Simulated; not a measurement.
# The stack of arsenene under 1T-HfS2, shifted by a third of the diagonal between two gates, part 2 of 3

How does the stack of arsenene under 1T-HfS2, shifted by a third of the diagonal take up charge from its gate?

Plane-wave DFT, PBE-D3(BJ), built-in PAW (the session's first sound run).

So far. Step 2 (Relaxation): The lattice constant a goes from 3.625 to 3.597 Å.

### 3. Gated layer, added electrons 0

The slab is cut off from its images along the normal. A charged sheet stands for each gate, the layer takes the opposite charge, and a barrier ahead of the sheet keeps electrons from leaking to it. The uncharged case sets the zero; a dense mesh is needed because few carriers fill a small part of the zone.

The cell differs from the one that the last finished run ended in (c 39.024 → 44.972 Å).

The input, input.yaml:

```yaml
crystal:
  lattice:
    - [3.5974412177, 0.0, 0.0]
    - [-1.7987206089, 3.1154754832, 0.0]
    - [0.0, 0.0, 44.9724151333]
  atoms:
    - { symbol: As, position: [0.6666666667, 0.3333333333, 0.4180340314] }
    - { symbol: As, position: [0.3333333333, 0.6666666667, 0.4489204283] }
    - { symbol: S, position: [0.0, 0.0, 0.5168222039] }
    - { symbol: Hf, position: [0.3333333333, 0.6666666667, 0.5494634135] }
    - { symbol: S, position: [0.6666666667, 0.3333333333, 0.5819659686] }
  periodic: [true, true, false]
  symmetry: { detect: true }
kpoints:
  mp_grid: { grid: [60, 60, 1] }
  band_path:
    path: [[0, 0, 0], [0.5, 0, 0], [0.33333333, 0.33333333, 0], [0, 0, 0]]
    npoints: 16
hamiltonian:
  xc: pbe
  dispersion: d3bj
scf:
  occupations: { method: fermi_dirac, width: 0.05 }
  convergence: { dr2_threshold: 1.0e-10 }
output:
  forces: true
  eigenvalues: true
  dos: { projected: true, e_range: [-3, 3], de: 0.01 }
  write_potential: true
  write_density: true
  volumetric_format: npy
  elf: true
external_charges:
  - { charge: 0, barrier: 10, axis: 3, height: 29.672, sigma: 0.25 }
  - { charge: 0, barrier: 10, axis: 3, height: 15.3, sigma: 0.25 }
```

Command:

```
dft run input.yaml --threads 8 --pin off --max-ram 12288MiB --backend cpu --events-out ev --progress --plain --runs-dir out
```

Numbers of over 12 decimals in the logs are rounded to 6 here.

What it wrote:

```text
[...]
Crystal: 5 atoms, lattice volume = 504.039 Å³
Basis set: ecut = 420 eV, 9715 PW (Γ), exchange–correlation on 50×50×640 points (8 copies of the dense FFT grid, shifted against one another)
Bands: 41, of which v1, the nominal top of the filled ones, is band 34 counted from 1 (33 counted from 0)
Symmetry: 6 space group operations
[...]
k-points: 331 of 3600 (time reversal used)
[...]
SCF iter   1: F=—  HF=-27243.828289 eV  |F-HF|=—  |Δ(HF+E_count)|=         —  Δρ=1.06e-3  dr2=1.74e-1  ethr=1.77e-3  ⟨swp⟩=16.7  Hψ=100657  notcnv=0  defer=51
[...]
SCF iter  16: F=-27243.792649 eV  HF=-27243.792649 eV  |F-HF|=1.49e-10  |Δ(HF+E_count)|=   1.16e-9  Δρ=4.03e-8  dr2=1.15e-11  ethr=1.00e-12  ⟨swp⟩=21.5  Hψ=119305  notcnv=0
SCF 1 converged in 16 iterations: F = -27243.792649 eV  dr2 = 1.15e-11
[...]
NSCF: frozen V_eff on 49 k-points
[...]
SCF converged after 16 iterations
Free energy (F): -27243.792649 eV
[...]
Internal energy: -27243.789787 eV  (E = F + TS)
E sigma→0 (E₀):  -27243.791218 eV
Entropy (-TS):   -0.002863 eV (-0.573 meV/atom)
Fermi energy:    -5.259171 eV
[...]
--- Forces (eV/Å), atoms and charges each counted from 1 ---
  atom   1  As     0.00000000     0.00000000     0.02163402
  atom   2  As     0.00000000    -0.00000000    -0.00931919
  atom   3  S      0.00000000     0.00000000     0.00281199
  atom   4  Hf     0.00000000     0.00000000    -0.00454379
  atom   5  S     -0.00000000    -0.00000000    -0.00301388
  external charge   1     0.00000000     0.00000000     0.00382959
  external charge   2     0.00000000     0.00000000    -0.01139816
  max |Σ_I F_I| component, the external charges' with the atoms': 5.90e-7 eV/Å
--- Band table (eV; the first three rows and the last of 331) ---
  k-point 0: bands = [... 30 lower, -6.2846, -5.5214, -5.3363, -5.3363, -4.2112, -4.2112, -3.5830, -3.1333, ... 3 higher]
  k-point 1: bands = [... 30 lower, -6.2941, -5.5258, -5.3792, -5.3453, -4.2073, -4.1996, -3.5678, -3.0982, ... 3 higher]
  k-point 2: bands = [... 30 lower, -6.3220, -5.5716, -5.4635, -5.3720, -4.1978, -4.1656, -3.5299, -2.9992, ... 3 higher]
  k-point 330: bands = [... 30 lower, -8.2742, -8.2280, -7.3307, -7.2358, -3.4102, -3.3752, -2.7021, -2.5485, ... 3 higher]
```

Elapsed: 6 min, on 8 threads of Arm Neoverse N1, shared host; peak memory 4.5 GiB; 44 min of CPU time.

This step gave:

| Property | Result |
| --- | --- |
| energy at zero smearing | -27243.7912 eV |
| gap along the path | 0.1775 eV |
| smallest direct gap along the path | 0.9917 eV |
| gap, the smaller of path and mesh | 0.1775 eV |
| potential beyond the upper barrier and gate, less the barrier, from the Fermi level | 5.273 eV |

Running mean over a fixed 2.7 Å (it still follows the layers) of the planar mean; beyond a gate it holds the 10 eV model barrier. Electron's electrostatic potential energy less the Fermi level against z:

z (Å), electron's electrostatic potential energy less the Fermi level (eV) and a bar from the least value:
```
        4       15.2 ##############################
        5       15.2 ##############################
        6       15.2 ##############################
        7       15.2 ##############################
        8       15.2 ##############################
        9       15.2 ##############################
       10       15.2 ##############################
       11       15.2 ##############################
       12       15.2 ##############################
       13       15.2 ##############################
       14       14.8 #############################
       15       11.4 #########################
       16        7.5 ####################
       17        3.9 ################
       18        1.0 ############
       19       -2.1 ########
       20       -2.1 ########
       21        0.8 ############
       22        0.7 ###########
       23       -2.8 #######
       24       -7.8 #
       25       -8.3 
       26       -5.1 ####
       27        0.2 ###########
       28        4.3 ################
       29        7.7 ####################
       30       11.5 #########################
       31       14.9 #############################
       32       15.3 ##############################
       33       15.3 ##############################
       34       15.3 ##############################
       35       15.3 ##############################
       36       15.3 ##############################
       37       15.3 ##############################
       38       15.3 ##############################
       39       15.3 ##############################
       40       15.3 ##############################
       41       15.3 ##############################
```

The density of states has structure finer than the step of the table below, so its rows give means over 0.2 eV, whole bins alone (the curve runs from -3 to 2.09 eV). Peaks (eV: height): -2.65: 5.21, -2.43: 8.90, -2.11: 7.23, -1.64: 10.0, -1.52: 4.00, -0.21: 5.83, 1.94: 4.49.

The density of states by energy, zero at the Fermi level of the run, which the smearing sets inside the gap; means over each step:

energy (eV), density of states (states/eV a cell) and a bar:
```
     -2.8        2.9 ###############
     -2.6        3.4 ##################
     -2.4        5.7 ##############################
     -2.2        4.7 #########################
     -2.0        4.0 #####################
     -1.8        2.9 ###############
     -1.6        4.4 #######################
     -1.4        2.4 #############
     -1.2        1.9 ##########
     -1.0        1.5 ########
     -0.8        1.3 #######
     -0.6        1.4 #######
     -0.4        1.7 #########
     -0.2        1.8 ##########
      0.0        0.0 
      0.2        1.0 #####
      0.4        1.1 #####
      0.6        1.2 ######
      0.8        1.3 #######
      1.0        2.0 ##########
      1.2        2.0 ###########
      1.4        1.4 #######
      1.6        1.7 #########
      1.8        2.6 #############
```

Projected DOS per atom over height of the atomic layer and energy from the Fermi level. Layers: As As S Hf S from below.

Ten even steps from '0' (0.00 states/eV) to '9' (1.76 states/eV), each cell a mean:
```
33161
22050
00060
00070
00091
00050
00040
00040
00020
11000
66000
33000
33000
33000
44100
65202
33606
33616
33818
44819
44414
22313
```
Columns: height of the atomic layer (Å) from 18.8 to 26.2 (not evenly spaced); rows upwards: energy from the Fermi level (eV) from -2.98 to 2.07.

The electronic bands at the labelled points (eV, zero at the Fermi level of the run, which the smearing sets inside the gap):

| point | band 31 | band 32 | band 33 | band 34 | band 35 | band 36 | band 37 | band 38 |
| --- | --- | --- | --- | --- | --- | --- | --- | --- |
| Γ | -1.03 | -0.26 | -0.08 | -0.08 | 1.05 | 1.05 | 1.68 | 2.13 |
| halfway | -1.93 | -1.70 | -1.23 | -0.41 | 0.59 | 1.74 | 2.35 | 2.74 |
| M | -2.46 | -2.11 | -1.93 | -1.53 | 0.10 | 1.93 | 3.05 | 3.21 |
| halfway | -3.03 | -2.57 | -2.43 | -1.58 | 0.97 | 2.65 | 2.93 | 2.99 |
| K | -3.02 | -2.97 | -2.07 | -1.98 | 1.85 | 1.88 | 2.56 | 2.71 |
| halfway | -2.65 | -2.36 | -1.69 | -0.40 | 1.33 | 1.58 | 2.81 | 3.15 |
| Γ | -1.03 | -0.26 | -0.08 | -0.08 | 1.05 | 1.05 | 1.68 | 2.13 |

ELF in the ca plane at fractional y = 0.333, with atoms of As and S within 0.2 Å of it. It is the smooth field of the valence electrons, not physical close to the nuclei.

Ten even steps from '0' (0.00) to '9' (0.91), each cell a mean:
```
00000000247887666654310024553112689998631000
00000002579986445531000000111125886799863100
00000013689984324431000000000137850289963100
00000013689985235431000000000136873499863100
00000001468987666542100012332114799999752000
00000000124676666655420036774111378876420000
00000000000112345566630158885211123321000000
00000000000001234566740168985211011100000000
00000000012344556666530147885211146653100000
```
Columns run along c (16.0 Å, from fractional 0.30 to 0.66 of the cell), rows up along a (3.6 Å). Atoms in or near the plane, at fractional coordinates: As at (0.42, 0.67), S at (0.58, 0.67).

Valence density in the ca plane at fractional y = 0.333, with atoms of As and S within 0.2 Å of it. It is the smooth field of the valence electrons, not physical close to the nuclei.

Ten steps, logarithmic in the rise over the least value, from '0' (0 e/Å³) to '9' (26 e/Å³), each cell a mean:
```
00000000000012222110000000111111122211000000
00000000000125653110000000000001233331000000
00000000000148984110000000000001231232100000
00000000000137874110000000000001232332000000
00000000000123432110000000000001233321000000
00000000000011111111000001111111112110000000
00000000000000011111100001222121110000000000
00000000000000011111100001222221100000000000
00000000000001111111000001111111111100000000
```
Columns run along c (16.0 Å, from fractional 0.30 to 0.66 of the cell), rows up along a (3.6 Å). Atoms in or near the plane, at fractional coordinates: As at (0.42, 0.67), S at (0.58, 0.67).

Electrostatic potential energy in the ca plane at fractional y = 0.333, with atoms of As and S within 0.2 Å of it. With pseudopotentials it is smooth inside the atoms' cores, unlike the true potential.

Ten even steps from '0' (-30 eV) to '9' (10 eV), each cell a mean:
```
77777653235666677777666555543456777777899999
77777633532567777777766666400015777777899999
77777527982467777777776666200004677777899999
77777525861467777777776666300004677777899999
77777642223566777777666665520136777777899999
77777765455566677776665545555567777777899999
77777776666545677766555433456677777777899999
77777776665445667766555433456777777777899999
77777766666555677776655444556667777777899999
```
Columns run along c (16.0 Å, from fractional 0.36 to 0.71 of the cell; values clipped at the 3rd and 97th percentile), rows up along a (3.6 Å). Atoms in or near the plane, at fractional coordinates: As at (0.42, 0.67), S at (0.58, 0.67).

The gap, the smaller of path and mesh, is 0.178 eV.

### 4. Gated layer, added electrons 1×10¹³ per cm²

input.yaml, as its differences from that of step 3:

```diff
@@ -13,2 +13,3 @@
   symmetry: { detect: true }
+total_charge: -0.011208
 kpoints:
@@ -27,3 +28,2 @@
   eigenvalues: true
-  dos: { projected: true, e_range: [-3, 3], de: 0.01 }
   write_potential: true
@@ -31,5 +31,6 @@
   volumetric_format: npy
-  elf: true
 external_charges:
   - { charge: 0, barrier: 10, axis: 3, height: 29.672, sigma: 0.25 }
+  - { charge: 0.005604, axis: 3, height: 31.172, sigma: 0.5 }
   - { charge: 0, barrier: 10, axis: 3, height: 15.3, sigma: 0.25 }
+  - { charge: 0.005604, axis: 3, height: 13.8, sigma: 0.5 }
```

What it wrote:

```text
[...]
Crystal: 5 atoms, lattice volume = 504.039 Å³
Basis set: ecut = 420 eV, 9715 PW (Γ), exchange–correlation on 50×50×640 points (8 copies of the dense FFT grid, shifted against one another)
Bands: 41, of which v1, the nominal top of the filled ones, is band 34 counted from 1 (33 counted from 0)
Symmetry: 6 space group operations
[...]
k-points: 331 of 3600 (time reversal used)
[...]
SCF iter   1: F=—  HF=-27244.741721 eV  |F-HF|=—  |Δ(HF+E_count)|=         —  Δρ=2.10e-2  dr2=3.20e0  ethr=3.10e-3  ⟨swp⟩=16.8  Hψ=93633  notcnv=0
[...]
SCF iter  16: F=-27243.849508 eV  HF=-27243.849508 eV  |F-HF|=3.64e-12  |Δ(HF+E_count)|=  5.31e-10  Δρ=4.04e-8  dr2=1.37e-11  ethr=1.00e-12  ⟨swp⟩=8.2  Hψ=83740  notcnv=0
SCF 1 converged in 16 iterations: F = -27243.849508 eV  dr2 = 1.37e-11
[...]
SCF converged after 16 iterations
Free energy (F): -27243.849508 eV
[...]
Internal energy: -27243.846650 eV  (E = F + TS)
E sigma→0 (E₀):  -27243.848079 eV
Entropy (-TS):   -0.002858 eV (-0.572 meV/atom)
Fermi energy:    -4.860317 eV
[...]
--- Forces (eV/Å), atoms and charges each counted from 1 ---
  atom   1  As     0.00000000     0.00000000     0.02810307
  atom   2  As     0.00000000     0.00000000    -0.01540763
  atom   3  S      0.00000000     0.00000000     0.00353160
  atom   4  Hf     0.00000000     0.00000000    -0.02087767
  atom   5  S      0.00000000    -0.00000000     0.01266615
  external charge   1     0.00000000     0.00000000     0.00405172
  external charge   2     0.00000000     0.00000000    -0.00025343
  external charge   3     0.00000000     0.00000000    -0.01206775
  external charge   4     0.00000000     0.00000000     0.00025320
  max |Σ_I F_I| component, the external charges' with the atoms': 7.39e-7 eV/Å
--- Band table (eV; the first three rows and the last of 331) ---
  k-point 0: bands = [... 30 lower, -5.9259, -5.1850, -4.9908, -4.9908, -3.8489, -3.8489, -3.2292, -2.7863, ... 3 higher]
  k-point 1: bands = [... 30 lower, -5.9355, -5.1892, -5.0338, -4.9998, -3.8450, -3.8373, -3.2135, -2.7517, ... 3 higher]
  k-point 2: bands = [... 30 lower, -5.9633, -5.2324, -5.1206, -5.0265, -3.8356, -3.8033, -3.1747, -2.6537, ... 3 higher]
  k-point 330: bands = [... 30 lower, -7.9184, -7.8771, -6.9908, -6.8896, -3.0486, -3.0313, -2.3431, -2.1917, ... 3 higher]
```

It took 6.4 min on 8 threads; peak memory 4.5 GiB.

Numbers from this step:

```
energy at zero smearing                                                             : -27243.8481 eV
potential beyond the upper barrier and gate, less the barrier, from the Fermi level : 4.867 eV
```

The electronic bands at the labelled points (eV, zero at the Fermi level):

| point | band 31 | band 32 | band 33 | band 34 | band 35 | band 36 | band 37 | band 38 |
| --- | --- | --- | --- | --- | --- | --- | --- | --- |
| Γ | -1.07 | -0.32 | -0.13 | -0.13 | 1.01 | 1.01 | 1.63 | 2.07 |
| halfway | -1.97 | -1.75 | -1.28 | -0.47 | 0.55 | 1.68 | 2.31 | 2.70 |
| M | -2.51 | -2.15 | -1.98 | -1.59 | 0.06 | 1.87 | 2.99 | 3.18 |
| halfway | -3.08 | -2.62 | -2.48 | -1.64 | 0.93 | 2.59 | 2.89 | 2.95 |
| K | -3.06 | -3.02 | -2.13 | -2.03 | 1.81 | 1.83 | 2.52 | 2.67 |
| halfway | -2.69 | -2.41 | -1.73 | -0.46 | 1.29 | 1.54 | 2.75 | 3.10 |
| Γ | -1.07 | -0.32 | -0.13 | -0.13 | 1.01 | 1.01 | 1.63 | 2.07 |

Against the uncharged case this takes +0.40 V.

### 5. Gated layer, added electrons 2×10¹³ per cm²

input.yaml, as its differences from that of step 4:

```diff
@@ -13,3 +13,3 @@
   symmetry: { detect: true }
-total_charge: -0.011208
+total_charge: -0.022416
 kpoints:
@@ -33,4 +33,4 @@
   - { charge: 0, barrier: 10, axis: 3, height: 29.672, sigma: 0.25 }
-  - { charge: 0.005604, axis: 3, height: 31.172, sigma: 0.5 }
+  - { charge: 0.011208, axis: 3, height: 31.172, sigma: 0.5 }
   - { charge: 0, barrier: 10, axis: 3, height: 15.3, sigma: 0.25 }
-  - { charge: 0.005604, axis: 3, height: 13.8, sigma: 0.5 }
+  - { charge: 0.011208, axis: 3, height: 13.8, sigma: 0.5 }
```

What it wrote:

```text
[...]
Crystal: 5 atoms, lattice volume = 504.039 Å³
Basis set: ecut = 420 eV, 9715 PW (Γ), exchange–correlation on 50×50×640 points (8 copies of the dense FFT grid, shifted against one another)
Bands: 41, of which v1, the nominal top of the filled ones, is band 34 counted from 1 (33 counted from 0)
Symmetry: 6 space group operations
[...]
k-points: 331 of 3600 (time reversal used)
[...]
--- Band table (eV; the first three rows and the last of 331) ---
  k-point 0: bands = [... 30 lower, -5.5543, -4.8585, -4.6612, -4.6612, -3.4724, -3.4724, -2.8692, -2.4471, ... 3 higher]
  k-point 1: bands = [... 30 lower, -5.5638, -4.8631, -4.7037, -4.6702, -3.4686, -3.4608, -2.8522, -2.4140, ... 3 higher]
  k-point 2: bands = [... 30 lower, -5.5916, -4.9069, -4.7898, -4.6969, -3.4593, -3.4269, -2.8107, -2.3188, ... 3 higher]
  k-point 330: bands = [... 30 lower, -7.5528, -7.5121, -6.6658, -6.5541, -2.6973, -2.6732, -1.9711, -1.8255, ... 3 higher]
[key lines of the parts left out:]
SCF converged after 14 iterations
Free energy (F): -27243.902150 eV
Fermi energy:    -4.456558 eV
```

Elapsed: 5.1 min, on 8 threads; peak memory 4.5 GiB.

Against the uncharged case this takes +0.80 V.

### 6. Gated layer, added electrons 4×10¹³ per cm²

input.yaml, as its differences from that of step 5:

```diff
@@ -13,3 +13,3 @@
   symmetry: { detect: true }
-total_charge: -0.022416
+total_charge: -0.04483
 kpoints:
@@ -33,4 +33,4 @@
   - { charge: 0, barrier: 10, axis: 3, height: 29.672, sigma: 0.25 }
-  - { charge: 0.011208, axis: 3, height: 31.172, sigma: 0.5 }
+  - { charge: 0.022415, axis: 3, height: 31.172, sigma: 0.5 }
   - { charge: 0, barrier: 10, axis: 3, height: 15.3, sigma: 0.25 }
-  - { charge: 0.011208, axis: 3, height: 13.8, sigma: 0.5 }
+  - { charge: 0.022415, axis: 3, height: 13.8, sigma: 0.5 }
```

What it wrote:

```text
[...]
Crystal: 5 atoms, lattice volume = 504.039 Å³
Basis set: ecut = 420 eV, 9715 PW (Γ), exchange–correlation on 50×50×640 points (8 copies of the dense FFT grid, shifted against one another)
Bands: 41, of which v1, the nominal top of the filled ones, is band 34 counted from 1 (33 counted from 0)
Symmetry: 6 space group operations
[...]
k-points: 331 of 3600 (time reversal used)
[...]
--- Band table (eV; the first three rows and the last of 331) ---
  k-point 0: bands = [... 30 lower, -4.7982, -4.2189, -4.0224, -4.0224, -2.7052, -2.7052, -2.1535, -1.7709, ... 3 higher]
  k-point 1: bands = [... 30 lower, -4.8077, -4.2246, -4.0636, -4.0315, -2.7015, -2.6936, -2.1320, -1.7425, ... 3 higher]
  k-point 2: bands = [... 30 lower, -4.8353, -4.2734, -4.1440, -4.0581, -2.6925, -2.6598, -2.0806, -1.6578, ... 3 higher]
  k-point 330: bands = [... 30 lower, -6.8139, -6.7680, -6.0351, -5.8961, -2.0455, -1.9086, -1.2143, -1.0814, ... 3 higher]
[key lines of the parts left out:]
SCF converged after 13 iterations
Free energy (F): -27243.994742 eV
Fermi energy:    -3.654786 eV
```

It took 4.9 min on 8 threads; peak memory 4.5 GiB; 39 min of CPU time.

Electronic bands along the path, in eV, zero at the Fermi level:

| point | band 31 | band 32 | band 33 | band 34 | band 35 | band 36 | band 37 | band 38 |
| --- | --- | --- | --- | --- | --- | --- | --- | --- |
| Γ | -1.14 | -0.56 | -0.37 | -0.37 | 0.95 | 0.95 | 1.50 | 1.88 |
| halfway | -2.05 | -1.85 | -1.52 | -0.70 | 0.47 | 1.45 | 2.24 | 2.61 |
| M | -2.61 | -2.30 | -2.15 | -1.82 | -0.02 | 1.63 | 2.75 | 3.12 |
| halfway | -3.16 | -2.82 | -2.60 | -1.87 | 0.85 | 2.36 | 2.81 | 2.88 |
| K | -3.16 | -3.11 | -2.38 | -2.24 | 1.61 | 1.75 | 2.44 | 2.57 |
| halfway | -2.77 | -2.64 | -1.83 | -0.70 | 1.22 | 1.46 | 2.52 | 2.98 |
| Γ | -1.14 | -0.56 | -0.37 | -0.37 | 0.95 | 0.95 | 1.50 | 1.88 |

Against the uncharged case this takes +1.60 V.

(Part 2 of 3 ends here.)

[Logs are printed without paths, hosts, clocks, repeated set-up lines and the standing remarks that a program may print on its own settings, such as how far it seeks lower states.]

[Hosts, paths, dates, database ids (printed as entryN), source tags and the programs' standing remarks are cut or masked in the printed files.]

[Maps of the electrostatic potential energy from the program leave out the sawtooth potential of an applied field or a dipole correction, so their vacuum need not be flat; planar profiles and work functions include it.]

[The density of states shown here was stored with 400 of the rows of the run's finer table, so its peaks can read low, often by over a quarter, or be missed, and its means over a window can be off by a tenth or more.]
